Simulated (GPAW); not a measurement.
Core-hole calculation of the C K edge in a C monolayer. The cell holds 18 atoms: 18 C. Its edges and angles: a = 7.380 Å, b = 7.380 Å, c = 10.400 Å, α = 90.0°, β = 90.0°, γ = 120.0°. It derives from C. 18-site supercell of C monolayer, atoms relaxed; then relaxed. Vacuum lies along c. The calculation used X-ray absorption from dipole matrix elements to empty bands, plane-wave PAW PBE (and 2 further levels or steps) in GPAW 26.7.0, with absorber element C, edge K, core hole XCH, cutoff 400 eV, 4×4×1 k-mesh, smearing width 0.1 eV, charge keyword -1 e, hole distance 7.38 Å, k mesh spectrum 5×5×1, empty bands 139, core width tabulated 0.0868 eV in one of its runs. The absorber and edge are C K, atom 1 of the ground-state input (counted from 1), the surroundings are 3 C at 1.42 Å (trigonal planar) and the highest intensity below 16 eV is 6.6 eV above the zero, height 2.49. The photon energy of the zero, with the added terms is 284.3 eV (raw 291.0 eV; uncertain by a few eV). It took 4 runs, 4.1 min in all on 4 MPI ranks of Arm Neoverse V1, shared host (the runs of this entry). The C K edge of atom 1, with 3 C at 1.42 Å (trigonal planar), has its highest intensity of the first 16 eV at 6.6 eV above the zero, near 291 eV in photon energy (uncertain by a few eV), 2.5 times the mean level of the first 19 eV (Gaussian full width 0.9 eV up to 4 eV, rising linearly to 3.5 eV at 25 eV). At the C K edge of atom 1 polarisation matters most near 0.2 eV, where the curves differ by 3.9 on this scale. The unit cell's mesh shows no gap over 0.35 eV. That is right for a metallic compound; for a small-gap or correlated insulator it would be the fault of the functional or of the assumed magnetic order, and the hole would be screened too well. The first peak sits at the Fermi energy, where the partly filled level is cut, so its height is uncertain.

[Hosts, paths, dates, database ids (printed as entryN), source tags and the programs' standing remarks are cut or masked in the printed files.]

[Lists of maxima count a maximum above −3 eV only where it reaches 4 % of the highest in the window and stands out from its surroundings by 2 % of it (1.5 % where it reaches 55 %); shoulders and weaker maxima are passed over, and of the rest the first, up to two pre-edge ones and the few strongest are named.]
